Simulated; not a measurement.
# Straining SnO2 (Pbcn): density functionals against G0W0

Aim: how the gap of SnO2 (Pbcn) follows strain, by a semilocal functional, a hybrid and G0W0.

Method: a semilocal functional, HSE06 and G0W0, plane waves, PAW.

## (1) The structure

It takes space group Pbcn (No. 60, orthorhombic). The conventional cell has a = 4.735 Å, b = 5.751 Å, c = 5.247 Å, α = 90.00°, β = 90.00°, γ = 90.00°. Sn has 6 O at 2.04 to 2.11 Å nearest. O has 3 Sn at 2.04 to 2.11 Å nearest. Farther neighbours and most contacts between anions are not listed.

The start is the Materials Project's (PBE, PBE+U or r2SCAN) relaxed structure. This is not the form that SnO2 usually takes at ambient conditions.

## (2) Unstrained: relaxing the ions

Gaps follow bond lengths, so the structure is brought to rest first.

This step: DFT, LDA, plane waves, PAW; PAW set soft_1.

Contents of input.yaml:

```yaml
crystal:
  lattice:
    - [4.73514617, 0.0, 0.0]
    - [0.0, 5.75091223, 0.0]
    - [0.0, 0.0, 5.24711425]
  atoms:
    - { symbol: Sn, position: [0.5, 0.66544775, 0.75] }
    - { symbol: Sn, position: [0.0, 0.83455225, 0.25] }
    - { symbol: Sn, position: [0.5, 0.33455225, 0.25] }
    - { symbol: Sn, position: [0.0, 0.16544775, 0.75] }
    - { symbol: O, position: [0.73030504, 0.60712347, 0.07860358] }
    - { symbol: O, position: [0.23030504, 0.89287653, 0.92139642] }
    - { symbol: O, position: [0.76969496, 0.89287653, 0.57860358] }
    - { symbol: O, position: [0.26969496, 0.60712347, 0.42139642] }
    - { symbol: O, position: [0.73030504, 0.39287653, 0.57860358] }
    - { symbol: O, position: [0.23030504, 0.10712347, 0.42139642] }
    - { symbol: O, position: [0.76969496, 0.10712347, 0.07860358] }
    - { symbol: O, position: [0.26969496, 0.39287653, 0.92139642] }
kpoints:
  mp_grid: { grid: [4, 4, 4] }
hamiltonian:
  xc: lda
  pseudopotentials: { kind: paw, paw: { folder: soft_1 }, xc_functional: pbe }
scf:
  occupations: { method: fermi_dirac, width: 0.02 }
relax:
  f_tol: 0.01
```

The run is started by

```console
$ dft run input.yaml --threads 2 --pin off --max-ram 92160MiB --backend cuda --events-out ev --progress --plain --runs-dir out --devices 1 --max-vram 13GiB
```

Numbers of over 12 decimals in the logs are rounded to 6 here.

Log:

```text
GPUs: using 1 of 1 available (devices: 1).
Engine: dft, x86_64-unknown-linux-gnu
Pseudopotentials: kind: paw
Pseudopotential: Sn, paw, valence charge 14, recommended cutoff 420 eV (normal), soft_1/Sn.paw
Pseudopotential: O, paw, valence charge 6, recommended cutoff 420 eV (normal), soft_1/O.paw
Functional definition: SPW92
  exchange = slater_x
  correlation = pw_c
device memory: the entry about to start is reckoned to put 2.7 GiB on a device that reports 20.9 GiB free (of which the cap on the GPU budget leaves the run 13.0 GiB)
GPU FFT provider: cuFFT
GPU libraries: cuBLAS 13.8.2, cuFFT 12.4.0, cuSOLVER 12.3.4
Crystal: 12 atoms, lattice volume = 142.886 Å³
Basis set: ecut = 420 eV, 2809 PW (Γ)
Bands: 64, of which v1, the nominal top of the filled ones, is band 52 counted from 1 (51 counted from 0)
Symmetry: 8 space group operations
Space group: Pbcn (ITA 60), of the structure as read, at distance tolerance 5.2e-5 Å
k-points: 27 of 64
Non-local potential: Sn, projectors of the file, l = 0: 2, l = 1: 2, l = 2: 2, l = 3: 1
Non-local potential: O, projectors of the file, l = 0: 2, l = 1: 2, l = 2: 1
PAW form: soft (Blöchl's): semilocal exchange-correlation on the pseudo side does not see the compensation charge
PAW frozen core: Sn, regenerated for the run's functional, and the local potential with it (the file was generated under x = pbe(κ = 0.804, μ = 0.219515), c = pbe(β = 0.066725))
PAW frozen core: O, regenerated for the run's functional, and the local potential with it (the file was generated under x = pbe(κ = 0.804, μ = 0.219515), c = pbe(β = 0.066725))
PAW one-centre angular grid: Sn, 590 points (default); XC on 64 Gauss nodes
PAW one-centre angular grid: O, 110 points (default); XC on 64 Gauss nodes
Initial density: superposition of atomic densities (chi_scale 0.1, normalization cell, long waves kept (reshape's long-wave potential 0.00 eV rms))
Initial wavefunctions: pseudopotential atomic-orbital guess
GPU buffer pool allocated for 46080 grid points (all kernels)
GPU transforms: local potential and band sums: pruned to the plane-wave sphere, on 32×40×36
Functional: x = slater, c = lda
SCF iter   1: F=—  HF=-27962.191621 eV  |F-HF|=—  |Δ(HF+E_count)|=         —  Δρ=6.76e-2  dr2=4.80e0  ethr=3.10e-3  ⟨swp⟩=6.8  Hψ=7036  notcnv=0
preconditioner: auto → Resta (q_TF=auto, 2.588 Å⁻¹)  ε∞=3.6  [insulator: Δε(μ)=1.652 eV  Ē_g=19.766 eV  σ=0.020 eV  W_gap=1.00  n_scr=38 (ndim 8)  ℏωp=31.7 eV  f_vac=0.000  D(μ)=0.00/eV (n_scr^D=0)  ε∞_Penn≈3.6]
SCF iter   2: F=—  HF=-27961.207294 eV  |F-HF|=—  |Δ(HF+E_count)|=   9.84e-1  Δρ=3.44e-2  dr2=1.22e0  ethr=3.10e-3  ⟨swp⟩=3.0  Hψ=3510  notcnv=0  defer=216
[...]
SCF 1 converged in 7 iterations: F = -27960.877298 eV  dr2 = 2.51e-7
[...]
relax step   1: F+E_penalty+E_count = -27960.87729797 eV  Δ(F+E_penalty+E_count) = +0.000e0 eV  max|allowed force component| = 7.652e-2 eV/Å  Δτ_max = 0.0000 Å  (7 SCF iters, dr2 threshold 2.50e-6 eV, accepted)
[...]
relax step   2: F+E_penalty+E_count = -27960.87866588 eV  Δ(F+E_penalty+E_count) = -1.368e-3 eV  max|allowed force component| = 2.584e-2 eV/Å  Δτ_max = 0.0069 Å  (5 SCF iters, dr2 threshold 3.66e-7 eV, accepted)
[...]
relax step   4: F+E_penalty+E_count = -27960.87891369 eV  Δ(F+E_penalty+E_count) = -4.573e-5 eV  max|allowed force component| = 5.166e-3 eV/Å  Δτ_max = 0.0018 Å  (5 SCF iters, accepted)
SCF converged after 5 iterations
Free energy (F): -27960.878914 eV
Harris-Foulkes:  -27960.878914 eV  (|F-HF|=4.37e-11)
Internal energy: -27960.878914 eV  (E = F + TS)
E sigma→0 (E₀):  -27960.878914 eV
Fermi energy:    9.529565 eV
--- Per-component energies (eV) ---
  E_band       = -252.041990
  E_kinetic    = 2028.732312
  E_local      = -6222.364936  (includes V_loc(G=0)·N_el)
  E_nonlocal   = 1035.441975
  E_hartree    = 2816.330784
  E_xc         = -1058.753801
  E_vxc        = -1044.702953  (∫ρ·V_xc dr)
  E_paw        = -18133.977690  (= ΣΔE_a)
  E_vpaw       = -1681.818165  (= ΣTr[D̂ρ^β])
  E_aug_tail   = 0.007782  (compensation charges beyond the density's cutoff)
  E_ewald      = -8428.770276
  E_core_change = 2.474936  (= ΣΔE_core)
  E_smearing   = -0.000000  (= −TS)
  E_closure    = -0.000000  (closes the sum)
  Σ components = -27960.878914   (vs F -27960.878914, Δ=0.00e0)
--- Forces (eV/Å), atoms counted from 1 ---
  atom   1  Sn     0.00000000     0.00516596    -0.00000000
  atom   2  Sn     0.00000000    -0.00516596     0.00000000
  atom   3  Sn    -0.00000000    -0.00516596     0.00000000
  atom   4  Sn     0.00000000     0.00516596     0.00000000
  atom   5  O      0.00190924     0.00222507    -0.00012607
  atom   6  O      0.00190924    -0.00222507     0.00012607
  atom   7  O     -0.00190924    -0.00222507    -0.00012607
  atom   8  O     -0.00190924     0.00222507     0.00012607
  atom   9  O      0.00190924    -0.00222507    -0.00012607
  atom  10  O      0.00190924     0.00222507     0.00012607
  atom  11  O     -0.00190924     0.00222507    -0.00012607
  atom  12  O     -0.00190924    -0.00222507     0.00012607
  max |Σ_I F_I| component: 8.67e-19 eV/Å
--- Relaxed structure (4 steps of the walk, 4 accepted, 0 SCFs on fresh bases) ---
  F+E_penalty+E_count = -27960.87891369 eV   max|allowed force component| = 5.166e-3 eV/Å
  atoms:
    - { symbol: Sn, position: [0.5, 0.665267, 0.750000] }
    - { symbol: Sn, position: [0, 0.834733, 0.25] }
    - { symbol: Sn, position: [0.5, 0.334733, 0.25] }
    - { symbol: Sn, position: [0, 0.165267, 0.750000] }
    - { symbol: O, position: [0.729054, 0.607496, 0.078738] }
    - { symbol: O, position: [0.229054, 0.892504, 0.921262] }
    - { symbol: O, position: [0.770946, 0.892504, 0.578738] }
    - { symbol: O, position: [0.270946, 0.607496, 0.421262] }
    - { symbol: O, position: [0.729054, 0.392504, 0.578738] }
    - { symbol: O, position: [0.229054, 0.107496, 0.421262] }
    - { symbol: O, position: [0.770946, 0.107496, 0.078738] }
    - { symbol: O, position: [0.270946, 0.392504, 0.921262] }
```

The job ended after 9.8 s (1 × NVIDIA H100 80GB HBM3 (shared by 6 runs) with 2 threads of AMD EPYC 7R13 (Zen 3), shared host; peak memory 0.97 GiB; 6.1 s of CPU time).

The steps of the relaxation:

```tsv
step	energy less that of the first step (eV)	largest force component (eV/Å)
1	0.0000	0.0765
2	-0.0014	0.0258
3	-0.0016	0.0162
4	-0.0016	0.0052
```

Forces are held to the 8 operations that the run works with; a distortion that breaks them can't arise in this run.

## (3) Unstrained: LDA

Contents of input.yaml:

```yaml
crystal:
  lattice:
    - [4.73514617, 0.0, 0.0]
    - [0.0, 5.75091223, 0.0]
    - [0.0, 0.0, 5.24711425]
  atoms:
    - { symbol: Sn, position: [0.5, 0.6652672226, 0.75] }
    - { symbol: Sn, position: [0.0, 0.8347327774, 0.25] }
    - { symbol: Sn, position: [0.5, 0.3347327774, 0.25] }
    - { symbol: Sn, position: [0.0, 0.1652672226, 0.75] }
    - { symbol: O, position: [0.7290539279, 0.6074963148, 0.078738322] }
    - { symbol: O, position: [0.2290539279, 0.8925036852, 0.921261678] }
    - { symbol: O, position: [0.7709460721, 0.8925036852, 0.578738322] }
    - { symbol: O, position: [0.2709460721, 0.6074963148, 0.421261678] }
    - { symbol: O, position: [0.7290539279, 0.3925036852, 0.578738322] }
    - { symbol: O, position: [0.2290539279, 0.1074963148, 0.421261678] }
    - { symbol: O, position: [0.7709460721, 0.1074963148, 0.078738322] }
    - { symbol: O, position: [0.2709460721, 0.3925036852, 0.921261678] }
kpoints:
  mp_grid: { grid: [6, 4, 4] }
  band_path:
    path:
      - [0.0, 0.0, 0.0]
      - [0.5, 0.0, 0.0]
      - [0.5, 0.5, 0.0]
      - [0.0, 0.5, 0.0]
      - [0.0, 0.0, 0.5]
      - [0.5, 0.0, 0.5]
      - [0.5, 0.5, 0.5]
      - [0.0, 0.5, 0.5]
      - [0.4, 0.0, 0.0]
    npoints: 1
hamiltonian:
  xc: lda
  pseudopotentials: { kind: paw, paw: { folder: soft_1 }, xc_functional: pbe }
scf:
  occupations: { method: fermi_dirac, width: 0.02 }
  n_extra_bands: 8
output:
  eigenvalues: true
  forces: true
  stress: true
  write_density: true
  write_potential: true
  elf: true
  volumetric_format: npy
```

Log:

```text
[...]
GPUs: using 1 of 1 available (devices: 1).
[...]
GPU FFT provider: cuFFT
GPU libraries: cuBLAS 13.8.2, cuFFT 12.4.0, cuSOLVER 12.3.4
Crystal: 12 atoms, lattice volume = 142.886 Å³
Basis set: ecut = 420 eV, 2809 PW (Γ)
Bands: 60, of which v1, the nominal top of the filled ones, is band 52 counted from 1 (51 counted from 0)
Symmetry: 8 space group operations
[...]
k-points: 36 of 96
[...]
GPU buffer pool allocated for 46080 grid points (all kernels)
[...]
SCF iter   1: F=—  HF=-27962.203308 eV  |F-HF|=—  |Δ(HF+E_count)|=         —  Δρ=6.77e-2  dr2=4.82e0  ethr=3.10e-3  ⟨swp⟩=6.3  Hψ=8460  notcnv=0
[...]
SCF iter   8: F=-27960.880228 eV  HF=-27960.880228 eV  |F-HF|=4.29e-10  |Δ(HF+E_count)|=   1.15e-7  Δρ=3.09e-6  dr2=1.25e-8  ethr=9.62e-11  ⟨swp⟩=19.5  Hψ=25990  notcnv=0
SCF 1 converged in 8 iterations: F = -27960.880228 eV  dr2 = 1.25e-8
[...]
NSCF: frozen V_eff on 9 k-points
SCF converged after 8 iterations
Free energy (F): -27960.880228 eV
[...]
Internal energy: -27960.880228 eV  (E = F + TS)
E sigma→0 (E₀):  -27960.880228 eV
Fermi energy:    9.540445 eV
[...]
--- Forces (eV/Å), atoms counted from 1 ---
  atom   1  Sn    -0.00000000     0.00549637     0.00000000
  atom   2  Sn     0.00000000    -0.00549637    -0.00000000
  atom   3  Sn    -0.00000000    -0.00549637     0.00000000
  atom   4  Sn     0.00000000     0.00549637    -0.00000000
  atom   5  O      0.00184367     0.00196393    -0.00019446
  atom   6  O      0.00184367    -0.00196393     0.00019446
  atom   7  O     -0.00184367    -0.00196393    -0.00019446
  atom   8  O     -0.00184367     0.00196393     0.00019446
  atom   9  O      0.00184367    -0.00196393    -0.00019446
  atom  10  O      0.00184367     0.00196393     0.00019446
  atom  11  O     -0.00184367     0.00196393    -0.00019446
  atom  12  O     -0.00184367    -0.00196393     0.00019446
  max |Σ_I F_I| component: 4.34e-19 eV/Å
--- Stress (GPa, compression-positive) ---
       -4.767832       0.000000       0.000000
        0.000000      -4.870916       0.000000
        0.000000       0.000000      -4.946187
  P = ⅓ Tr σ = -4.8616 GPa (-48.616 kbar)
--- Band table (eV; the first three rows and the last of 36) ---
  k-point 0: bands = [... 48 lower, 8.2914, 8.7546, 8.7752, 8.8846, 10.1405, 14.8722, 14.9645, 15.5269, ... 4 higher]
  k-point 1: bands = [... 48 lower, 8.3183, 8.7410, 8.7576, 8.7792, 11.4019, 14.5466, 14.8494, 15.3466, ... 4 higher]
  k-point 2: bands = [... 48 lower, 8.6640, 8.6640, 8.7263, 8.7263, 13.2147, 13.2147, 14.8885, 14.8885, ... 4 higher]
  k-point 35: bands = [... 48 lower, 8.5433, 8.5433, 8.5433, 8.5433, 14.1522, 14.1522, 14.1522, 14.1522, ... 4 higher]
```

It took 11 s on 1 × NVIDIA H100 80GB HBM3 (shared by 6 runs) with 2 threads; peak memory 1 GiB.

This step gave:

| Quantity | Value |
| --- | --- |
| pressure | -4.862 GPa |
| gap | 1.228 eV |
| valence top at | k = (0.400, 0.000, 0.000) |
| conduction bottom at | Γ |
| least direct gap | 1.256 eV |

The gap is indirect, with the least direct gap 0.03 eV higher. The pressure of -5 GPa says that this functional would shrink the cell; it is kept.

## (4) Unstrained: G0W0

Now the one-shot GW correction: screening in the RPA, then the self-energy of the levels asked for. This step takes PAW set soft_1 files.

This step: G0W0 on LDA, plane waves, PAW; PAW set soft_1.

input.yaml, the sections that differ from step 3:

```yaml
kpoints:
  mp_grid: { grid: [4, 2, 2] }
scf:
  occupations: { method: fixed }
gw:
  n_empty_bands: 537
  ecut_chi: 140
  qp_bands: [v4, c4]
  qp_kpoints: band_edges
  screening: { model: contour_deformation }
# crystal, hamiltonian: as in step 3
# output: removed
```

Log:

```text
GPUs: using 1 of 1 available (devices: 1).
[...]
GPU FFT provider: cuFFT
GPU libraries: cuBLAS 13.8.2, cuFFT 12.4.0, cuSOLVER 12.3.4
Crystal: 12 atoms, lattice volume = 142.886 Å³
Basis set: ecut = 420 eV, 2809 PW (Γ)
Bands: 64, of which v1, the nominal top of the filled ones, is band 52 counted from 1 (51 counted from 0)
Symmetry: 8 space group operations
[...]
k-points: 12 of 16
[...]
GPU buffer pool allocated for 46080 grid points (all kernels)
[...]
SCF iter   1: F=—  HF=-27962.133505 eV  |F-HF|=—  |Δ(HF+E_count)|=         —  Δρ=6.79e-2  dr2=4.87e0  ethr=3.10e-3  ⟨swp⟩=4.0  Hψ=2704  notcnv=0  defer=112
[...]
SCF iter   8: F=-27960.794505 eV  HF=-27960.794505 eV  |F-HF|=1.35e-10  |Δ(HF+E_count)|=   1.08e-7  Δρ=2.76e-6  dr2=9.38e-9  ethr=9.62e-11  ⟨swp⟩=11.2  Hψ=2801  notcnv=0
SCF 1 converged in 8 iterations: F = -27960.794505 eV  dr2 = 9.38e-9
[...]
G₀W₀ screening: q 1/12
[... further progress lines ...]
SCF converged after 8 iterations
Free energy (F): -27960.794505 eV
[...]
Internal energy: -27960.794505 eV  (E = F + TS)
E sigma→0 (E₀):  -27960.794505 eV
Fermi energy:    8.894183 eV
[...]
--- Band table (eV; the first three rows and the last of 12) ---
  k-point 0: bands = [... 48 lower, 8.3011, 8.7637, 8.7822, 8.8942, 10.1420, 14.8760, 14.9680, 15.5279, ... 8 higher]
  k-point 1: bands = [... 48 lower, 8.6719, 8.6719, 8.7357, 8.7357, 13.2192, 13.2192, 14.8912, 14.8912, ... 8 higher]
  k-point 2: bands = [... 48 lower, 8.0194, 8.0194, 8.8111, 8.8111, 12.8495, 12.8495, 15.5970, 15.5970, ... 8 higher]
  k-point 11: bands = [... 48 lower, 8.5513, 8.5513, 8.5513, 8.5513, 14.1556, 14.1556, 14.1556, 14.1556, ... 8 higher]
--- G₀W₀: contour deformation, 7 samples at zero and on the imaginary axis and 1 off it, 16 q-points, 537 empty bands' worth ---
  eigenvalues of the whole cell's RPA ε∞ on this k-mesh (on a slab, of 1 + 4πα/V) = 6.1967, 6.2769, 6.3513; static W/v taken at q = 0 is 0.160073
  bands read: the sum over 589 bands ends inside a degenerate multiplet in 10 slots, whose members it reads at an even weight; the widest, k=3: bands 589 to 592 (counted from 1) at 1/4 each
  gw.qp_kpoints: band_edges: 12 of 12 stored k-points solved, in 1 pass; an edge of the gap read off the rows below is read off those points alone
  `?` marks the rows in doubt; gw_qp.tsv's column doubts and the gw_qp event give each row's grounds
    ik  band        ε_KS         Σx   Σc(E_QP)       V_xc       Z   E_QP_lin       E_QP  E_QP is
     0    49      8.3010   -26.4351     4.8479   -21.0540  0.7271     7.7559     7.7679  root
     0    50      8.7637   -26.6872     5.1797   -20.9291  0.7250     8.1718     8.1854  root
     0    51      8.7822   -26.3983     4.9709   -20.9047  0.7274     8.2494     8.2596  root
     0    52      8.8942   -26.8812     5.2136   -21.0882  0.7262     8.3014     8.3147  root
     0    53     10.1420   -14.5301    -3.5747   -18.9639  0.7947    11.0313    11.0011  root
     0    54     14.8760   -14.7171    -4.8172   -20.8995  0.7559    16.2895    16.2412  root
     0    55     14.9680   -14.2177    -4.8908   -20.5038  0.7676    16.4100    16.3632  root
     0    56     15.5279    -8.7192    -4.7994   -14.4412  0.7965    16.4952    16.4505  root
[...]
1    53     13.2192   -15.3883    -4.1052   -20.6072  0.7733    14.4261    14.3330  root ?
     1    54     13.2192   -15.3883    -4.1052   -20.6072  0.7733    14.4261    14.3330  root ?
     1    55     14.8912   -13.1688    -5.0237   -19.3855  0.7681    16.2360    16.0841  root ?
     1    56     14.8912   -13.1688    -5.0237   -19.3855  0.7681    16.2360    16.0841  root ?
[...]
3    53     14.2788   -14.9516    -4.6133   -20.7532  0.7656    15.6168    15.4671  root ?
     3    54     14.2788   -14.9516    -4.6133   -20.7532  0.7656    15.6168    15.4671  root ?
     3    55     14.2788   -14.9516    -4.6133   -20.7532  0.7656    15.6168    15.4671  root ?
     3    56     14.2788   -14.9516    -4.6133   -20.7532  0.7656    15.6168    15.4671  root ?
[...]
11    49      8.5513   -26.4904     5.3383   -20.5187  0.7228     7.9005     7.9178  root
    11    50      8.5513   -26.4904     5.3383   -20.5187  0.7228     7.9005     7.9178  root
    11    51      8.5513   -26.4904     5.3383   -20.5187  0.7228     7.9005     7.9178  root
    11    52      8.5513   -26.4904     5.3383   -20.5187  0.7228     7.9005     7.9178  root
    11    53     14.1556   -14.4879    -4.6392   -20.3093  0.7714    15.4819    15.3378  root ?
    11    54     14.1556   -14.4879    -4.6392   -20.3093  0.7714    15.4819    15.3378  root ?
    11    55     14.1556   -14.4879    -4.6392   -20.3093  0.7714    15.4819    15.3378  root ?
    11    56     14.1556   -14.4879    -4.6392   -20.3093  0.7714    15.4819    15.3378  root ?
```

Elapsed: 23 s, on 1 × NVIDIA H100 80GB HBM3 (shared by 6 runs) with 2 threads; peak memory 2 GiB.

Numbers from this step:

- bands summed: 589
- RPA ε∞ on this mesh (eigenvalues): 6.197, 6.277, 6.351
- plane waves in the screening matrix: 537
- q-points in the mesh: 16
- G0W0 gap on the mesh: 2.686 eV
- k of the valence top: 0, 0, 0
- k of the conduction bottom: 0, 0, 0
- starting gap on the mesh: 1.248 eV
- Z at the valence top: 0.7262
- Z at the conduction bottom: 0.7947
- least direct G0W0 gap on the computed points: 2.686 eV

The gap on the mesh goes from 1.25 eV to 2.69 eV, a correction of +1.44 eV. Between the two edge states, bare exchange in place of the xc potential would open the gap by 10.23 eV, and correlation takes back 8.79 eV.

(Part 1 of 5 ends here.)

[Paths, hosts, dates, memory and timing lines, banners, echoed tables and standing remarks are left out of the program output.]

[Logs are printed without paths, hosts, clocks, repeated set-up lines and the standing remarks that a program may print on its own settings, such as how far it seeks lower states.]

[Runs of the session that timed out or met a known fault of the program may be left out.]

[Cells called generated may have been cut or substituted from an entry of the Crystallography Open Database or the Materials Project.]

[Hosts, paths, dates, database ids (printed as entryN), source tags and the programs' standing remarks are cut or masked in the printed files.]
